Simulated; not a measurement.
# How the conductance of TiC/SiC/TiN changes with thickness, part 4 of 5

How fast does the current through TiC/SiC/TiN fall with each added layer? The lower electrode is TiC rock salt(111), the upper one TiN rock salt(111); the barrier is SiC wurtzite(0001) (whole bilayers). In the first transport cell, after relaxation, the nearest pair of electrode and barrier is Ti–C at 2.12 Å, along the normal, at the lower face and Ti–C at 2.70 Å, along the normal, at the upper one. All share a net of side 3.09 Å, which strains the lower electrode by +0.9 %, the upper one by +2.8 % and the barrier by +0.0 %, against typed lattice constants near PBE's. The first steps treat the bulk electrodes alone.

PBE DFT, plane waves, PAW files (the session's first sound run).

So far, transmission at the Fermi level (a spin, zone mean): step 4 (transmission over a wide range of energy) 8.6e-5. Also channels of the lower lead: step 4 0.271.

### 5. Conductance, atomic planes in the barrier 4, gap between the electrodes 7.35 Å

Level of this step: PBE DFT, plane waves, PAW files; ballistic transmission by layer matching between semi-infinite leads.

System of this step: TiC/SiC/TiN. The cell holds 34 atoms: 16 Ti, 9 C, 2 Si and 7 N. Its edges and angles: a = 3.090 Å, b = 3.090 Å, c = 55.117 Å, α = 90.0°, β = 90.0°, γ = 120.0°. Regions: left electrode, 15 atoms (8 Ti and 7 C); barrier, 4 atoms (2 C and 2 Si); right electrode, 15 atoms (8 Ti and 7 N). Vacuum lies along c.

The conductance needs T(E) within ten thermal energies of the Fermi level, on steps under 1.5 kT, and a finer mesh (30×30), since the current can rest on few wavevectors.

File input.yaml:

```yaml
crystal:
  lattice:
    - [3.09, 0.0, 0.0]
    - [-1.545, 2.6760184977, 0.0]
    - [0.0, 0.0, 55.1168132244]
  atoms:
    - { symbol: Ti, position: [0.33333333, 0.66666667, 0.1270029886] }
    - { symbol: C, position: [0.66666667, 0.33333333, 0.1495861653] }
    - { symbol: Ti, position: [0.0, 0.0, 0.1721693421] }
    - { symbol: C, position: [0.33333333, 0.66666667, 0.1947525189] }
    - { symbol: Ti, position: [0.66666667, 0.33333333, 0.2173356956] }
    - { symbol: C, position: [0.0, 0.0, 0.2399188724] }
    - { symbol: Ti, position: [0.33333333, 0.66666667, 0.2625020491] }
    - { symbol: C, position: [0.66666667, 0.33333333, 0.2850852259] }
    - { symbol: Ti, position: [0.0, 0.0, 0.3076684027] }
    - { symbol: C, position: [0.33333333, 0.66666667, 0.3302515794] }
    - { symbol: Ti, position: [0.66666667, 0.33333333, 0.3528347562] }
    - { symbol: C, position: [0.0, 0.0, 0.375417933] }
    - { symbol: Ti, position: [0.33333333, 0.66666667, 0.3980011097] }
    - { symbol: C, position: [0.66666667, 0.33333333, 0.4205842865] }
    - { symbol: Ti, position: [0.0, 0.0, 0.4370946989] }
    - { symbol: C, position: [0.0, 0.0, 0.4756482094] }
    - { symbol: Si, position: [0.33333333, 0.66666667, 0.4860457119] }
    - { symbol: C, position: [0.33333333, 0.66666667, 0.5214362924] }
    - { symbol: Si, position: [0.0, 0.0, 0.5328171092] }
    - { symbol: Ti, position: [0.33333333, 0.66666667, 0.5704764546] }
    - { symbol: "N", position: [0.66666667, 0.33333333, 0.5891846074] }
    - { symbol: Ti, position: [0.0, 0.0, 0.6110163308] }
    - { symbol: "N", position: [0.33333333, 0.66666667, 0.6328480542] }
    - { symbol: Ti, position: [0.66666667, 0.33333333, 0.6546797776] }
    - { symbol: "N", position: [0.0, 0.0, 0.676511501] }
    - { symbol: Ti, position: [0.33333333, 0.66666667, 0.6983432243] }
    - { symbol: "N", position: [0.66666667, 0.33333333, 0.7201749477] }
    - { symbol: Ti, position: [0.0, 0.0, 0.7420066711] }
    - { symbol: "N", position: [0.33333333, 0.66666667, 0.7638383945] }
    - { symbol: Ti, position: [0.66666667, 0.33333333, 0.7856701179] }
    - { symbol: "N", position: [0.0, 0.0, 0.8075018413] }
    - { symbol: Ti, position: [0.33333333, 0.66666667, 0.8293335647] }
    - { symbol: "N", position: [0.66666667, 0.33333333, 0.851165288] }
    - { symbol: Ti, position: [0.0, 0.0, 0.8729970114] }
kpoints:
  mp_grid: { grid: [12, 12, 1] }
scf:
  occupations: { method: fermi_dirac, width: 0.1 }
  max_iter: 150
hamiltonian:
  xc: pbe
output:
  transmission:
    kmesh: [30, 30]
    e_range: [-0.26, 0.27]
    de: 0.0375
    leads: [[6, 8], [26, 28]]
```

On the command line:

```console
> dft run input.yaml --threads 4 --pin off --max-ram 10240MiB --backend cpu --events-out ev --progress --plain --runs-dir out
```

Numbers of over 12 decimals in the logs are rounded to 6 here.

The log of the run:

```text
[...]
Crystal: 34 atoms, lattice volume = 455.755 Å³
Basis set: ecut = 420 eV, 8873 PW (Γ)
Bands: 170, of which v1, the nominal top of the filled ones, is band 136 counted from 1 (135 counted from 0)
Symmetry: 6 space group operations
[...]
k-points: 19 of 144 (time reversal used)
[...]
SCF iter   1: F=—  HF=-46246.956770 eV  |F-HF|=—  |Δ(HF+E_count)|=         —  Δρ=8.75e-3  dr2=1.91e1  ethr=1.77e-3  ⟨swp⟩=7.1  Hψ=14613  notcnv=0
[...]
SCF iter  11: F=-46246.822385 eV  HF=-46246.822385 eV  |F-HF|=4.27e-8  |Δ(HF+E_count)|=   2.63e-8  Δρ=1.64e-6  dr2=5.66e-8  ethr=3.69e-11  ⟨swp⟩=9.9  Hψ=8564  notcnv=0
SCF 1 converged in 11 iterations: F = -46246.822385 eV  dr2 = 5.66e-8
[...]
transmission: 313 of 3094 steps passed
transmission: 619 of 3094 steps passed
[...]
transmission: 3094 of 3094 steps passed
SCF converged after 11 iterations
Free energy (F): -46246.822385 eV
[...]
Internal energy: -46246.300805 eV  (E = F + TS)
E sigma→0 (E₀):  -46246.561595 eV
Entropy (-TS):   -0.521579 eV (-15.341 meV/atom)
Fermi energy:    10.656855 eV
[...]
--- Band table (eV; the first three rows and the last of 19) ---
  k-point 0: bands = [... 132 lower, 10.5291, 10.5957, 10.5957, 10.7278, 10.8219, 10.9366, 10.9366, 10.9706, ... 30 higher]
  k-point 1: bands = [... 132 lower, 10.4639, 10.5032, 10.6501, 10.6849, 10.7046, 10.7258, 10.8355, 10.9293, ... 30 higher]
  k-point 2: bands = [... 132 lower, 10.2610, 10.3408, 10.5008, 10.6032, 10.7041, 10.7546, 10.9630, 11.0128, ... 30 higher]
  k-point 18: bands = [... 132 lower, 10.5940, 10.6384, 10.9719, 11.0017, 11.0264, 11.0910, 11.2376, 11.2457, ... 30 higher]
--- Transmission ---
  basis      : 73 plane waves across, 34 finite elements along
  points     : 91, standing for a mesh of 30 x 30
  filling    : by the input's occupations and mesh, since the crystals that have channels conduct as metals do. If one of these is a semiconductor, that mesh has misplaced its level
[...]
filled         : 40.5 meV under the level at which it is neutral
    channels       : 3.633333e-1 a spin
    conductance    : 3.3763e14 S/m² at 300 K; may be off by some 0.0 % by where its bands' edges are placed, 10.6 % from the k-mesh, 4.7 % from the distance to neutral
    slowest decay  : 0.0178 /Å at (0.3667, 0.0667)
[...]
filled         : 24.8 meV under the level at which it is neutral
    channels       : 1.386667e0 a spin
[...]
slowest decay  : 0.2826 /Å at (0.3333, 0.3333)
  junction   : crystal 0 to crystal 1, 16.87 to 38.40 Å
    transmission   : 2.130878e-3 a spin
    conductance    : 2.0884e12 S/m² at 300 K (1.8363e12 on every other point, 2.0884e12 on every other energy)
    error estimate : 0.0 % from the energy spacing and 1.8 % from band edges of the leads and from resonances (wavevectors taken as independent; lower de), 18.0 % from the k-mesh, 49.9 % from the steps of its leads' Hamiltonians or their offsets (lay more layers), 44.6 % from the distance to neutral
    resistance     : 4.7698e-1 Ω µm² beyond half of each lead's own
```

The job ended after 2.7 min (4 threads of Arm Neoverse V1, shared host; peak memory 2.3 GiB; 9.9 min of CPU time).

This step gave:

```
free energy                                         : -46246.8224 eV
Fermi energy                                        : 10.66 eV
transmission at the Fermi level (a spin, zone mean) : 0.002131
channels of the lower lead                          : 0.3633
channels of the upper lead                          : 1.387
potential step in the lower lead                    : 7.4 meV
ballistic conductance of the lower lead             : 3.38e14 S/m²
potential step in the upper lead                    : 38.8 meV
ballistic conductance of the upper lead             : 1.29e15 S/m²
junction conductance                                : 2.09e12 S/m²
error estimates by source, in the log's order       : 0, 1.8, 18, 49.9, 44.6 %
resistance-area product beyond the leads            : 0.4770 Ω um²
```

One spin. Transmission, zone mean against energy, zero at the Fermi level:

```tsv
energy (eV)	transmission, zone mean
-0.260	4.0e-4
-0.223	5.0e-4
-0.185	5.9e-4
-0.147	7.5e-4
-0.110	8.6e-4
-0.072	9.6e-4
-0.035	0.00143
0.003	0.00213
0.040	0.00286
0.077	0.00419
0.115	0.00563
0.152	0.00749
0.190	0.0109
0.228	0.0172
0.265	0.0312
```

One spin. The open channels, zone mean by energy, zero at the Fermi level:

```tsv
energy (eV)	lower lead	upper lead
-0.260	0.373	1.21
-0.223	0.38	1.26
-0.185	0.373	1.28
-0.147	0.353	1.3
-0.110	0.347	1.29
-0.072	0.317	1.32
-0.035	0.33	1.35
0.003	0.363	1.39
0.040	0.383	1.41
0.077	0.387	1.42
0.115	0.407	1.47
0.152	0.42	1.47
0.190	0.42	1.49
0.228	0.42	1.49
0.265	0.467	1.55
```

Transmission over k1 and k2. At 0.0025 eV from the Fermi level.

Ten even steps from '_' (0.00 × 1e-2) to '@' (1.85 × 1e-2), each cell a mean:
```
____..______________________::__..__________________________
____::--::::______________::==--::__________________________
______==++++==____________++++++++__________________________
______::++++++==__________::++++**==________________________
________::++++==--__________++==++==________________________
______________==++@@________@@--**__________________________
________________##::__________::##__________________________
____________________________________________________________
________..______________..::::....______________..__________
____..==++++::::++______::::....::..______++::++++==::..____
____::==++++++==**::____::::______::..____**====++++++==::__
____..::--++++++==@@______::::..__::::______@@====++++==::..
__________..::::____________..::::::::____________::::..____
______________________________....__________________________
____________________________==..__________..==______________
____________________________%%--##________@@##--____________
__________________________==++==**________..========________
__________________________==**++++..__________++++++++..____
__________________________..++++**++__________..++++++==____
____________________________----++--______________--====--__
____________________________....::____________________..::..
________________________________..__________________________
```
Columns: k1 (b1) from -0.5 to 0.467; rows upwards: k2 (b2) from -0.5 to 0.467.

G = 2.1e12 S/m² (1/G = 0.479 Ω µm²). The largest error estimate is 50 %, from the leads' potential steps. In the worse lead the potential repeats within 39 meV, which the program flags as too much for a lead, so G carries that doubt. By hand, Landauer's formula with T at one energy: G = (e²/h) ΣT / A = 3.874e-5 S × 0.00426 / 8.269 Å² = 2.0e12 S/m², with T summed over both spins. The printed value averages T over the Fermi window and is 1.0 times this.

### 6. Conductance on a fine mesh, 38 atoms

System of this step: TiC/SiC/TiN. The cell holds 38 atoms: 16 Ti, 11 C, 4 Si and 7 N. Its edges and angles: a = 3.090 Å, b = 3.090 Å, c = 60.178 Å, α = 90.0°, β = 90.0°, γ = 120.0°. Regions: left electrode, 15 atoms (8 Ti and 7 C); barrier, 8 atoms (4 C and 4 Si); right electrode, 15 atoms (8 Ti and 7 N). Vacuum lies along c.

Barrier layers are added or taken out in the middle, and the relaxed faces stay.

File input.yaml:

```yaml
crystal:
  lattice:
    - [3.09, 0.0, 0.0]
    - [-1.545, 2.6760184977, 0.0]
    - [0.0, 0.0, 60.1780087345]
  atoms:
    - { symbol: Ti, position: [0.33333333, 0.66666667, 0.1163215624] }
    - { symbol: C, position: [0.66666667, 0.33333333, 0.1370054096] }
    - { symbol: Ti, position: [0.0, 0.0, 0.1576892568] }
    - { symbol: C, position: [0.33333333, 0.66666667, 0.1783731039] }
    - { symbol: Ti, position: [0.66666667, 0.33333333, 0.1990569511] }
    - { symbol: C, position: [0.0, 0.0, 0.2197407983] }
    - { symbol: Ti, position: [0.33333333, 0.66666667, 0.2404246455] }
    - { symbol: C, position: [0.66666667, 0.33333333, 0.2611084926] }
    - { symbol: Ti, position: [0.0, 0.0, 0.2817923398] }
    - { symbol: C, position: [0.33333333, 0.66666667, 0.302476187] }
    - { symbol: Ti, position: [0.66666667, 0.33333333, 0.3231600341] }
    - { symbol: C, position: [0.0, 0.0, 0.3438438813] }
    - { symbol: Ti, position: [0.33333333, 0.66666667, 0.3645277285] }
    - { symbol: C, position: [0.66666667, 0.33333333, 0.3852115756] }
    - { symbol: Ti, position: [0.0, 0.0, 0.4003334007] }
    - { symbol: C, position: [0.0, 0.0, 0.4356444168] }
    - { symbol: Si, position: [0.33333333, 0.66666667, 0.4451674504] }
    - { symbol: C, position: [0.33333333, 0.66666667, 0.4775815508] }
    - { symbol: Si, position: [0.0, 0.0, 0.4873941315] }
    - { symbol: C, position: [0.0, 0.0, 0.5196473121] }
    - { symbol: Si, position: [0.33333333, 0.66666667, 0.5295417018] }
    - { symbol: C, position: [0.33333333, 0.66666667, 0.5616852893] }
    - { symbol: Si, position: [0.0, 0.0, 0.5721089369] }
    - { symbol: Ti, position: [0.33333333, 0.66666667, 0.6066009905] }
    - { symbol: "N", position: [0.66666667, 0.33333333, 0.6237357178] }
    - { symbol: Ti, position: [0.0, 0.0, 0.6437313116] }
    - { symbol: "N", position: [0.33333333, 0.66666667, 0.6637269054] }
    - { symbol: Ti, position: [0.66666667, 0.33333333, 0.6837224993] }
    - { symbol: "N", position: [0.0, 0.0, 0.7037180931] }
    - { symbol: Ti, position: [0.33333333, 0.66666667, 0.7237136869] }
    - { symbol: "N", position: [0.66666667, 0.33333333, 0.7437092808] }
    - { symbol: Ti, position: [0.0, 0.0, 0.7637048746] }
    - { symbol: "N", position: [0.33333333, 0.66666667, 0.7837004684] }
    - { symbol: Ti, position: [0.66666667, 0.33333333, 0.8036960622] }
    - { symbol: "N", position: [0.0, 0.0, 0.8236916561] }
    - { symbol: Ti, position: [0.33333333, 0.66666667, 0.8436872499] }
    - { symbol: "N", position: [0.66666667, 0.33333333, 0.8636828437] }
    - { symbol: Ti, position: [0.0, 0.0, 0.8836784376] }
kpoints:
  mp_grid: { grid: [12, 12, 1] }
scf:
  occupations: { method: fermi_dirac, width: 0.1 }
  max_iter: 150
hamiltonian:
  xc: pbe
output:
  transmission:
    kmesh: [30, 30]
    e_range: [-0.26, 0.27]
    de: 0.0375
    leads: [[6, 8], [30, 32]]
```

The log of the run:

```text
[...]
Crystal: 38 atoms, lattice volume = 497.606 Å³
Basis set: ecut = 420 eV, 9681 PW (Γ)
Bands: 182, of which v1, the nominal top of the filled ones, is band 144 counted from 1 (143 counted from 0)
Symmetry: 6 space group operations
[...]
k-points: 19 of 144 (time reversal used)
[...]
SCF iter   1: F=—  HF=-48021.145299 eV  |F-HF|=—  |Δ(HF+E_count)|=         —  Δρ=8.04e-3  dr2=2.46e1  ethr=1.77e-3  ⟨swp⟩=8.2  Hψ=16695  notcnv=0
[...]
SCF iter  11: F=-48021.017453 eV  HF=-48021.017453 eV  |F-HF|=2.62e-8  |Δ(HF+E_count)|=   1.39e-8  Δρ=1.15e-6  dr2=3.57e-8  ethr=3.48e-11  ⟨swp⟩=9.9  Hψ=9722  notcnv=0
SCF 1 converged in 11 iterations: F = -48021.017453 eV  dr2 = 3.57e-8
[...]
transmission: 367 of 3640 steps passed
transmission: 731 of 3640 steps passed
[...]
transmission: 3640 of 3640 steps passed
SCF converged after 11 iterations
Free energy (F): -48021.017453 eV
[...]
Internal energy: -48020.491701 eV  (E = F + TS)
E sigma→0 (E₀):  -48020.754577 eV
Entropy (-TS):   -0.525753 eV (-13.836 meV/atom)
Fermi energy:    10.634781 eV
[...]
--- Band table (eV; the first three rows and the last of 19) ---
  k-point 0: bands = [... 140 lower, 10.4928, 10.5658, 10.5658, 10.6856, 10.7990, 10.9111, 10.9111, 10.9364, ... 34 higher]
  k-point 1: bands = [... 140 lower, 10.4414, 10.4695, 10.6275, 10.6512, 10.6811, 10.6956, 10.8047, 10.8860, ... 34 higher]
  k-point 2: bands = [... 140 lower, 10.2358, 10.3185, 10.4726, 10.5812, 10.6716, 10.7198, 10.9423, 10.9771, ... 34 higher]
  k-point 18: bands = [... 140 lower, 10.6164, 10.6308, 10.9497, 10.9665, 10.9945, 11.0694, 11.1961, 11.2116, ... 34 higher]
--- Transmission ---
  basis      : 73 plane waves across, 40 finite elements along
  points     : 91, standing for a mesh of 30 x 30
[...]
filled         : 40.1 meV under the level at which it is neutral
    channels       : 3.633333e-1 a spin
[...]
slowest decay  : 0.0175 /Å at (0.3667, 0.0667)
[...]
filled         : 23.5 meV under the level at which it is neutral
    channels       : 1.386667e0 a spin
[...]
slowest decay  : 0.2820 /Å at (0.3333, 0.3333)
  junction   : crystal 0 to crystal 1, 16.87 to 43.46 Å
    transmission   : 8.512118e-5 a spin
[...]
resistance     : 1.2480e1 Ω µm² beyond half of each lead's own
```

Run time: 3.4 min. Hardware: 4 threads; peak memory 2.7 GiB; 13 min of CPU time.

Numbers from this step:

```yaml
free_energy: -48021.0175 eV
fermi_energy: 10.63 eV
transmission_at_the_fermi_level_a_spin_zone_mean: 8.51e-5
potential_step_in_the_lower_lead: 7.9 meV
potential_step_in_the_upper_lead: 36.8 meV
junction_conductance: 8.01e10 S/m²
error_estimates_by_source_in_the_log_s_order: 0.5, 0.1, 14.3, 49, 25.8 %
resistance_area_product_beyond_the_leads: 12.48 Ω um²
```

One spin. Table of transmission, zone mean by energy, zero at the Fermi level:

```tsv
energy (eV)	transmission, zone mean
-0.260	2.8e-5
-0.223	3.5e-5
-0.185	3.3e-5
-0.147	4.2e-5
-0.110	4.7e-5
-0.072	5.0e-5
-0.035	6.5e-5
0.003	8.5e-5
0.040	1.1e-4
0.077	1.3e-4
0.115	1.6e-4
0.152	1.8e-4
0.190	2.3e-4
0.228	3.0e-4
0.265	4.2e-4
```

One spin. Open channels, zone mean against energy, zero at the Fermi level:

```tsv
energy (eV)	lower lead	upper lead
-0.260	0.373	1.21
-0.223	0.38	1.26
-0.185	0.373	1.28
-0.147	0.353	1.31
-0.110	0.347	1.29
-0.072	0.317	1.32
-0.035	0.33	1.35
0.003	0.363	1.39
0.040	0.383	1.41
0.077	0.387	1.43
0.115	0.407	1.47
0.152	0.42	1.46
0.190	0.42	1.49
0.228	0.42	1.49
0.265	0.467	1.55
```

Transmission over k1 and k2. At 0.0025 eV from the Fermi level.

Ten even steps from '0' (0.00 × 1e-4) to '9' (9.08 × 1e-4), each cell a mean:
```
001000000000001000000000000000
002321000000014320000000000000
000465200000025540000000000000
000156510000004652000000000000
000012320000002341000000000000
000000011100001110000000000000
000000001000000010000000000000
000000000000000000000000000000
000000000000398320000000000000
001343101000973575000102442100
002466421001480129110112566410
000235420100076326900010245420
000001100000005579500000001100
000000000000000122010000000000
000000000000000000000000000000
000000000000001110000110000000
000000000000013210000012310000
000000000000025540000002554100
000000000000005652000000366400
000000000000003442000000024420
000000000000000020000000000110
000000000000000000000000000000
```
Columns: k1 (b1) from -0.5 to 0.467; rows upwards: k2 (b2) from -0.5 to 0.467.

G = 8.0e10 S/m² (1/G = 12.5 Ω µm²), 0.038 times the step before of this kind. The largest error estimate is 49 %, from the leads' potential steps. In the worse lead the potential repeats within 37 meV, which the program flags as too much for a lead, so G carries that doubt.

(Continued in part 5 of 5.)

[Logs are printed without paths, hosts, clocks, repeated set-up lines and the standing remarks that a program may print on its own settings, such as how far it seeks lower states.]

[Hosts, paths, dates, database ids (printed as entryN), source tags and the programs' standing remarks are cut or masked in the printed files.]
